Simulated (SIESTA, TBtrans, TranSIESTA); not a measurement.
# Transport through C5 chain between two B chains (relaxed at zero bias, lead layers held), part 4 of 6

Wanted: T(E) and the current-voltage curve of C5 chain between two B chains (relaxed at zero bias, lead layers held). The current runs along the third cell vector; the first and last atoms are layers of the leads.

SIESTA 5.4.2, TranSIESTA 5.4.2 and TBtrans 5.4.2; PBE, numerical atomic orbitals (DZP), PseudoDojo norm-conserving files converted to PSML; Green functions with half-infinite leads (the session's first sound run).

So far, transmission at the Fermi level: step 5 (transmission at zero bias) 1.63. Also open channels of the lead: step 5 2.00.

### Step 6. Self-consistent junction under bias, bias 0.2 V

This step: PBE, numerical atomic orbitals (DZP), PseudoDojo norm-conserving files converted to PSML; open system by non-equilibrium Green functions (TranSIESTA 5.4.2).

The lower lead's level is set to +0.1 eV and the upper one's to -0.1 eV. The run starts from the density of the voltage before, since a large jump in bias often fails to converge.

DEV.fdf

```
SystemLabel DEV
NumberOfAtoms 19
NumberOfSpecies 2
%block ChemicalSpeciesLabel
  1 5 B
  2 6 C
%endblock ChemicalSpeciesLabel
LatticeConstant 1.0 Ang
%block LatticeVectors
  9.000000 0.000000 0.000000
  0.000000 9.000000 0.000000
  0.000000 0.000000 28.028200
%endblock LatticeVectors
AtomicCoordinatesFormat Ang
%block AtomicCoordinatesAndAtomicSpecies
  4.500000 4.500000 0.775000 1
  4.500000 4.500000 2.325000 1
  4.500000 4.500000 3.875000 1
  4.500000 4.500000 5.425000 1
  4.500000 4.500000 6.975000 1
  4.500000 4.500000 8.506869 1
  4.500000 4.500000 10.046980 1
  4.500000 4.500000 11.431966 2
  4.500000 4.500000 12.719772 2
  4.500000 4.500000 14.009437 2
  4.500000 4.500000 15.299438 2
  4.500000 4.500000 16.587722 2
  4.500000 4.500000 17.974173 1
  4.500000 4.500000 19.517794 1
  4.500000 4.500000 21.053200 1
  4.500000 4.500000 22.603200 1
  4.500000 4.500000 24.153200 1
  4.500000 4.500000 25.703200 1
  4.500000 4.500000 27.253200 1
%endblock AtomicCoordinatesAndAtomicSpecies
XC.Functional GGA
XC.Authors PBE
PAO.BasisSize DZP
PAO.EnergyShift 0.01 Ry
PAO.SplitNorm 0.15
Mesh.Cutoff 250 Ry
ElectronicTemperature 300 K
Spin non-polarized
MaxSCFIterations 120
SCF.MustConverge true
SCF.DM.Tolerance 0.002
SCF.H.Tolerance 0.03 eV
TS.SCF.DM.Tolerance 0.0001
TS.SCF.H.Tolerance 3.675e-04 Ry
SCF.Mixer.Method Pulay
SCF.Mixer.Weight 0.1
SCF.Mixer.History 4
WriteMullikenPop 1
%block kgrid.MonkhorstPack
  1 0 0 0.0
  0 1 0 0.0
  0 0 6 0.0
%endblock kgrid.MonkhorstPack
%block TS.Elecs
  Left
  Right
%endblock TS.Elecs
%block TS.Elec.Left
  HS ELEC.TSHS
  DM-init bulk
  chemical-potential Left
  semi-inf-direction -A3
  electrode-position 1
  bulk true
  Eta 0.0001 eV
  Out-of-core true
  tbt.Out-of-core false
%endblock TS.Elec.Left
%block TS.Elec.Right
  HS ELEC.TSHS
  DM-init bulk
  chemical-potential Right
  semi-inf-direction +A3
  electrode-position end -1
  bulk true
  Eta 0.0001 eV
  Out-of-core true
  tbt.Out-of-core false
%endblock TS.Elec.Right
%block TS.ChemPots
  Left
  Right
%endblock TS.ChemPots
%block TS.ChemPot.Left
  mu V/2
  contour.eq
    begin
      C-Left
      T-Left
    end
%endblock TS.ChemPot.Left
%block TS.Contour.C-Left
  part circle
  from -30.0 eV + V/2 to -10 kT + V/2
  points 25
  method g-legendre
%endblock TS.Contour.C-Left
%block TS.Contour.T-Left
  part tail
  from prev to inf
  points 10
  method g-fermi
%endblock TS.Contour.T-Left
%block TS.ChemPot.Right
  mu -V/2
  contour.eq
    begin
      C-Right
      T-Right
    end
%endblock TS.ChemPot.Right
%block TS.Contour.C-Right
  part circle
  from -30.0 eV - V/2 to -10 kT - V/2
  points 25
  method g-legendre
%endblock TS.Contour.C-Right
%block TS.Contour.T-Right
  part tail
  from prev to inf
  points 10
  method g-fermi
%endblock TS.Contour.T-Right
TS.Elecs.Neglect.Principal true
TS.Contours.Eq.Pole 2.5 eV
%block TS.Contours.nEq
  neq
%endblock TS.Contours.nEq
%block TS.Contour.nEq.neq
  part line
  from -|V|/2 - 5 kT to |V|/2 + 5 kT
  delta 0.02 eV
  method mid-rule
%endblock TS.Contour.nEq.neq
SaveElectrostaticPotential true
DM.UseSaveDM true
SolutionMethod transiesta
TS.Voltage 0.2 eV
TS.SCF.dQ.Converge false
TS.Contours.nEq.Eta 0.005 eV
```

On the command line:

```
$ OMP_NUM_THREADS=1 mpirun -n 4 siesta DEV.fdf > main.scf0.2.out
```

Log:

```text
[set-up: chosen lines alone; mixer, timer, moment and ruler lines and repeats of a warning are left out throughout]
                           *  WELCOME TO SIESTA  *
reinit: Reading from file DEV.fdf
reinit: System Label: DEV
# WARNING: This information might be incomplete!
siesta: System type = chain
initatomlists: Number of atoms, orbitals, and projectors:     19   247   152
redata: Spin configuration                          = none
redata: Mesh Cutoff                                 =   250.0000 Ry
redata: Max. number of SCF Iter                     =      120
Total number of electrons:    62.000000
siesta: k-grid: Number of k-points = 4
ts: Voltage                                         =    0.2000 Volts
ts: Electronic temperature                          =  300.000000 K
ts: Solution method                                 =    BTD
ts:           >> Electrodes <<
ts: >> Left
ts:   Semi-infinite direction for electrode         = negative wrt. E3
ts:   Chemical shift                                =    0.100000 eV
ts:   Electronic temperature                        =  300.000000 K
ts:   Bulk H, S in electrode region                 =    T
ts: >> Right
ts:   Semi-infinite direction for electrode         = positive wrt. E3
ts:   Chemical shift                                =   -0.100000 eV
ts:   Electronic temperature                        =  300.000000 K
ts:   Bulk H, S in electrode region                 =    T
ts:            >> Residual contour <<
ts:    Number of poles                              =   16
ts:    Number of poles                              =   16
ts:          >> Equilibrium contour <<
ts:         >> non-Equilibrium contour <<
 Left principal cell is perfect!
 Right principal cell is perfect!
Attempting to read DM, EDM from TSDE file... Succeeded...
                     *  WELCOME TO TRANSIESTA  *
InitMesh: MESH = 90 x 90 x 270 = 2187000
InitMesh: Mesh cutoff (required, used) =   250.000   256.472 Ry
[...]
transiesta: Charge distribution, target =     62.00000
Total charge                  [Q]  :     61.97533
Device                        [D]  :     30.42690
Left                          [E1] :    13.66241
Left                 / device [C1] :     1.44280
Right                         [E2] :    13.66241
Right                / device [C2] :     1.44322
Other                         [O]  :      1.33759
Excess charge                [dQ]  : -2.46727E-02
ts-q:         D        E1        C1        E2        C2         dQ
ts-q:    30.422    13.662     1.474    13.662     1.385 -0.564E-01
[...]
iscf     Eharris(eV)        E_KS(eV)     FreeEng(eV)     dDmax    Ef(eV) dHmax(eV)
ts-scf:    1    -2417.557051    -2418.294810    -2418.294810  0.100560 -5.536064  1.825320
ts-q:    30.478    13.662     1.286    13.662     1.542 -0.319E-01
ts-scf:    2    -2413.896540    -2417.307174    -2417.307174  0.278629 -5.536064  4.617628
ts-q:    30.486    13.662     1.441    13.662     1.472  0.617E-01
ts-scf:    3    -2420.811409    -2419.701835    -2419.701835  0.202644 -5.536064  0.656412
ts-q:    30.428    13.662     1.430    13.662     1.457 -0.229E-01
ts-scf:    4    -2418.018701    -2418.870756    -2418.870756  0.020731 -5.536064  0.179118
ts-q:    30.423    13.662     1.431    13.662     1.449 -0.352E-01
ts-scf:    5    -2418.550183    -2418.712682    -2418.712682  0.010005 -5.536064  0.075146
ts-q:    30.428    13.662     1.433    13.662     1.451 -0.253E-01
ts-scf:    6    -2418.932816    -2418.822311    -2418.822311  0.003057 -5.536064  0.026836
ts-q:    30.428    13.662     1.434    13.662     1.450 -0.252E-01
ts-scf:    7    -2418.822228    -2418.822377    -2418.822377  0.001423 -5.536064  0.005538
ts-q:    30.429    13.662     1.435    13.662     1.450 -0.248E-01
ts-scf:    8    -2418.828957    -2418.825655    -2418.825655  0.000726 -5.536064  0.003138
ts-q:    30.428    13.662     1.435    13.662     1.449 -0.249E-01
ts-scf:    9    -2418.823358    -2418.824519    -2418.824519  0.000401 -5.536064  0.001501
ts-q:    30.428    13.662     1.435    13.662     1.449 -0.249E-01
ts-scf:   10    -2418.825791    -2418.825150    -2418.825150  0.000148 -5.536064  0.001245
ts-q:    30.428    13.662     1.435    13.662     1.449 -0.249E-01
ts-scf:   11    -2418.823998    -2418.824577    -2418.824577  0.000218 -5.536064  0.000474
ts-q:    30.428    13.662     1.435    13.662     1.449 -0.249E-01
ts-scf:   12    -2418.825145    -2418.824860    -2418.824860  0.000077 -5.536064  0.000387
SCF Convergence by DM+H criterion
max |DM_out - DM_in|         :     0.0000767204
max |H_out - H_in|      (eV) :     0.0003868644
     Q(TS) - Q(dev)          :    -0.0248787341
SCF cycle converged after 12 iterations
[...]
siesta: E_KS(eV) =            -1904.7642
[...]
Max    0.334286    constrained
[...]
Max    0.334286    constrained
[...]
transiesta: Charge distribution, target =     62.00000
Total charge                  [Q]  :     61.97512
Device                        [D]  :     30.42842
Left                          [E1] :    13.66241
Left                 / device [C1] :     1.43487
Right                         [E2] :    13.66241
Right                / device [C2] :     1.44942
Other                         [O]  :      1.33759
Excess charge                [dQ]  : -2.48787E-02
[...]
siesta: Final energy (eV):
siesta:  Band Struct. =    -666.961201
siesta:       Kinetic =    1221.018306
siesta:       Hartree =    2314.087197
siesta:         Edftu =       0.000000
siesta:       Eso     =       0.000000
siesta:    Ext. field =       0.000000
siesta:         Exch. =    -650.560703
siesta:         Corr. =     -66.264029
siesta:     Bulk bias =       0.000000
siesta:   Exch.-corr. =    -716.824731
siesta:  Ion-electron =   -5702.230825
siesta:       Ion-ion =     979.185818
siesta:       Ekinion =       0.000000
siesta: D3 dispersion =       0.000000
siesta:         Total =   -1904.764235
ts:         E-dN  =       0.144301
ts:     Band Stru =    -401.031721
ts:       Kinetic =     749.886765
ts:      Ion-elec =   -5745.159909
ts:         Total =   -2418.824860
siesta:         Fermi =      -5.536064
siesta: Atomic forces (eV/Ang):
siesta:      1    0.000000    0.000000   -0.129055
siesta:      2    0.000000    0.000000    0.006813
siesta:      3    0.000000    0.000000    0.027191
siesta:      4   -0.000000    0.000000   -0.209913
siesta:      5   -0.000000    0.000000   -0.065003
siesta:      6    0.000000    0.000000   -0.334286
siesta:      7   -0.000000    0.000000    0.092195
siesta:      8   -0.000000    0.000000    0.073517
siesta:      9    0.000000    0.000000   -0.095691
siesta:     10   -0.000000    0.000000    0.119122
siesta:     11    0.000000    0.000000   -0.079216
siesta:     12    0.000000    0.000000    0.138088
siesta:     13   -0.000000    0.000000   -0.096841
siesta:     14    0.000000    0.000000    0.221916
siesta:     15    0.000000   -0.000000    0.315838
siesta:     16   -0.000000    0.000000    0.138047
siesta:     17    0.000000    0.000000   -0.023495
siesta:     18    0.000000    0.000000   -0.025817
siesta:     19   -0.000000    0.000000   -0.146321
siesta: ----------------------------------------
siesta:    Tot    0.000000    0.000000   -0.072912
[...]
WARNING: BASIS_ENTHALPY and BASIS_HARRIS_ENTHALPY files are deprecated. They will be removed in future releases.
[...]
Mulliken Atomic Populations:
Atom #   charge [q] valence [e]  Species
     1     0.000000    3.000000  B
     2    -0.000000    3.000000  B
     3    -0.000103    3.000103  B
     4    -0.004714    3.004714  B
     5    -0.043826    3.043826  B
     6    -0.030554    3.030554  B
     7    -0.352152    3.352152  B
     8     0.356432    3.643568  C
     9     0.086353    3.913647  C
    10     0.000945    3.999055  C
    11     0.086118    3.913882  C
    12     0.356619    3.643381  C
    13    -0.351039    3.351039  B
    14    -0.023286    3.023286  B
    15    -0.052617    3.052617  B
    16    -0.003556    3.003556  B
    17     0.000258    2.999742  B
    18     0.000000    3.000000  B
    19    -0.000000    3.000000  B
--------------------
 Total     0.024879
[...]
dhscf: Vacuum level (max, mean) =   -0.046214   -0.200430 eV
[...]
Job completed
Job completed
```

Run time: 9.7 s. Hardware: 4 MPI ranks of Arm Neoverse V2, shared host; peak memory 0.96 GiB.

This step gave:

```
excess charge of the open region : -0.0249 e
```

Electrostatic, mean over the points within 1.5 Å of the atoms' projections. Potential energy less that at 0 V, bias 0.2 V against z:

```
z (Å)  potential energy less that at 0 V, bias 0.2 V (eV)
    0                                               0.100
    1                                              0.0956
    2                                              0.0914
    3                                              0.0875
    4                                              0.0845
    5                                              0.0836
    6                                              0.0884
    7                                               0.102
    8                                              0.0780
    9                                              0.0240
   10                                              9.3e-4
   11                                            -0.00178
   12                                             0.00901
   13                                            -0.00287
   14                                              1.3e-4
   15                                             0.00333
   16                                            -0.00859
   17                                             0.00144
   18                                            -0.00153
   19                                             -0.0264
   20                                             -0.0803
   21                                              -0.104
   22                                             -0.0890
   23                                             -0.0843
   24                                             -0.0852
   25                                             -0.0882
   26                                             -0.0920
   27                                             -0.0962
```

The open region is not held to a fixed charge; it ends 0.025 electron under neutrality, which is small. Over a third of the bias falls in the electrode layers or within 2 Å of them; a longer scattering region was not tried.

### Step 7. Transmission and current under bias, bias 0.2 V

This step: PBE, numerical atomic orbitals (DZP), PseudoDojo norm-conserving files converted to PSML; open system by non-equilibrium Green functions (TBtrans 5.4.2).

The transmission is formed anew from the Hamiltonian under bias, and the current is its integral weighted by the difference of the leads' Fermi functions.

TBT.fdf

```
TS.Voltage 0.2 eV
%block TBT.k
  1 0 0 0.0
  0 1 0 0.0
  0 0 1 0.0
%endblock TBT.k
%block TBT.Contour.line
  from -2.0125 eV to 2.0125 eV
  delta 0.025 eV
  method mid-rule
%endblock TBT.Contour.line
TBT.T.Bulk true
TBT.DOS.Gf true
TBT.T.Eig 3
TBT.Elecs.Eta 0.0001 eV
TBT.DOS.A true
TBT.Current.Orb true
%include DEV.fdf
```

On the command line:

```
$ OMP_NUM_THREADS=1 mpirun -n 4 tbtrans TBT.fdf > main.tbt0.2.out
```

Log:

```text
[set-up: chosen lines alone; mixer, timer, moment and ruler lines and repeats of a warning are left out throughout]
                           *  WELCOME TO TBtrans  *
reinit: Reading from file TBT.fdf
reinit: System Label: DEV
tbt: Number of transport k-points = 1
tbt: Electronic temperature (reference)             =  300.0000 K
tbt: Voltage                                        =    0.2000 Volts
tbt:           >> Electrodes <<
tbt: >> Left
tbt:   Chemical shift                               =    0.100000 eV
tbt:   Electronic temperature                       =  300.000000 K
tbt:   Electrode self-energy imaginary Eta          =  0.1000E-03 eV
tbt: >> Right
tbt:   Chemical shift                               =   -0.100000 eV
tbt:   Electronic temperature                       =  300.000000 K
tbt:   Electrode self-energy imaginary Eta          =  0.1000E-03 eV
ts:              >> TBtrans contour <<
 Left principal cell is perfect!
 Right principal cell is perfect!
Region (9): [A]-device
  [ 6 -- 14 ]
  [ 1 -- 5 ]
  [ 6 -- 9 ]
  [ 15 -- 19 ]
  [ 11 -- 14 ]
Region (3): [TRI] device region
tbt: [memory] sum of electrode and sparse: 1.210 MB
tbt: Estimated file size of DEV.TBT.nc: 6.770 MB
[...]
Currents (ensure entire Fermi function window):
Left -> Right, V [V] / I [A]: 0.200000     V / 0.126567E-04 A
Left -> Right, V [V] / P [W]: 0.200000     V / -.126272E-05 W
```

Run time: 1.6 s. Hardware: 4 MPI ranks; peak memory 0.18 GiB.

This step gave:

| Property | Result |
| --- | --- |
| transmission at the Fermi level | 1.634 |
| current | 2.53e-5 A, both spins |

One spin; bias 0.2 V; set to 0 where a lead has no channel. Transmission against energy, zero at the mean Fermi level:

energy (eV), transmission and a bar:
```
   -2.000       0.00 
   -1.900       0.00 
   -1.800       0.00 
   -1.700       0.00 
   -1.600       0.00 
   -1.500       0.00 
   -1.400       0.00 
   -1.300       0.00 
   -1.200       0.00 
   -1.100       0.00 
   -1.000       0.00 
   -0.900       0.00 
   -0.800       0.72 ###########
   -0.700       1.19 ##################
   -0.600       1.39 #####################
   -0.500       1.49 #######################
   -0.400       1.55 ########################
   -0.300       1.59 ########################
   -0.200       1.61 #########################
   -0.100       1.63 #########################
    0.000       1.63 #########################
    0.100       1.64 #########################
    0.200       1.64 #########################
    0.300       1.65 #########################
    0.400       1.66 #########################
    0.500       1.66 #########################
    0.600       1.67 ##########################
    0.700       1.69 ##########################
    0.800       1.70 ##########################
    0.900       1.72 ##########################
    1.000       1.74 ###########################
    1.100       1.77 ###########################
    1.200       1.79 ###########################
    1.300       1.82 ############################
    1.400       1.84 ############################
    1.500       1.87 ############################
    1.600       1.89 #############################
    1.700       1.91 #############################
    1.800       1.94 #############################
    1.900       1.95 ##############################
    2.000       1.97 ##############################
```

The current is 25.3 μA for both spins, so I/V is 1.63 G0. TBtrans prints one spin, half of that. By hand: Landauer's sum over the window from -0.1 to 0.1 eV: T at five even points is 1.63, 1.63, 1.63, 1.64, 1.64, Simpson's rule gives a mean of 1.63, and I ≈ 77.48 µS × 1.63 × 0.2 V = 25.3 μA, with sharp Fermi edges.

### Step 8. Self-consistent junction under bias, bias 0.4 V

This step: PBE, numerical atomic orbitals (DZP), PseudoDojo norm-conserving files converted to PSML; open system by non-equilibrium Green functions (TranSIESTA 5.4.2).

The bias moves on to 0.4 V from the last converged density.

Edit DEV.fdf of step 6 so:

```diff
@@ -142,3 +142,3 @@
 SolutionMethod transiesta
-TS.Voltage 0.2 eV
+TS.Voltage 0.4 eV
 TS.SCF.dQ.Converge false
```

On the command line:

```
$ OMP_NUM_THREADS=1 mpirun -n 4 siesta DEV.fdf > main.scf0.4.out
```

Log:

```text
[...]
initatomlists: Number of atoms, orbitals, and projectors:     19   247   152
siesta: k-grid: Number of k-points = 4
ts: Voltage                                         =    0.4000 Volts
Attempting to read DM, EDM from TSDE file... Succeeded...
InitMesh: MESH = 90 x 90 x 270 = 2187000
[...]
iscf     Eharris(eV)        E_KS(eV)     FreeEng(eV)     dDmax    Ef(eV) dHmax(eV)
[...]
ts-scf:    9    -2418.778815    -2418.779634    -2418.779634  0.000494 -5.536064  0.001660
ts-q:    30.434    13.662     1.424    13.662     1.454 -0.256E-01
[...]
ts-q:    30.434    13.662     1.424    13.662     1.454 -0.256E-01
ts-scf:   12    -2418.782705    -2418.780431    -2418.780431  0.000093 -5.536064  0.001213
[...]
SCF Convergence by DM+H criterion
max |DM_out - DM_in|         :     0.0000931105
max |H_out - H_in|      (eV) :     0.0012128275
     Q(TS) - Q(dev)          :    -0.0255930227
SCF cycle converged after 12 iterations
Total charge                  [Q]  :     61.97441
Excess charge                [dQ]  : -2.55930E-02
siesta:         Total =   -1904.719806
siesta:         Fermi =      -5.536064
dhscf: Vacuum level (max, mean) =    0.053789   -0.200804 eV
Job completed
```

Elapsed: 9.8 s, on 4 MPI ranks; peak memory 0.96 GiB.

Electrostatic, mean over the points within 1.5 Å of the atoms' projections. Table of potential energy less that at 0 V, bias 0.4 V by z:

z (Å), potential energy less that at 0 V, bias 0.4 V (eV) and a bar from the least value:
```
        0      0.200 ##############################
        1      0.191 #############################
        2      0.182 #############################
        3      0.174 ############################
        4      0.168 ############################
        5      0.165 ###########################
        6      0.175 ############################
        7      0.202 ##############################
        8      0.150 ##########################
        9      0.043 ##################
       10      0.002 ###############
       11     -0.003 ###############
       12      0.018 #################
       13     -0.005 ###############
       14      0.002 ###############
       15      0.008 ################
       16     -0.016 ##############
       17      0.004 ###############
       18     -0.004 ###############
       19     -0.055 ###########
       20     -0.161 ###
       21     -0.207 
       22     -0.177 ##
       23     -0.168 ###
       24     -0.170 ###
       25     -0.176 ##
       26     -0.184 ##
       27     -0.192 #
```

The open region is not held to a fixed charge; it ends 0.026 electron under neutrality, which is small. Over a third of the bias falls in the electrode layers or within 2 Å of them; a longer scattering region was not tried.

[end of part 4 of 6]

[Logs are printed without paths, hosts, clocks, repeated set-up lines and the standing remarks that a program may print on its own settings, such as how far it seeks lower states.]

[Hosts, paths, dates, database ids (printed as entryN), source tags and the programs' standing remarks are cut or masked in the printed files.]

[The hand estimate by Mott's formula is printed only where it lies within 25 % of the full integral.]
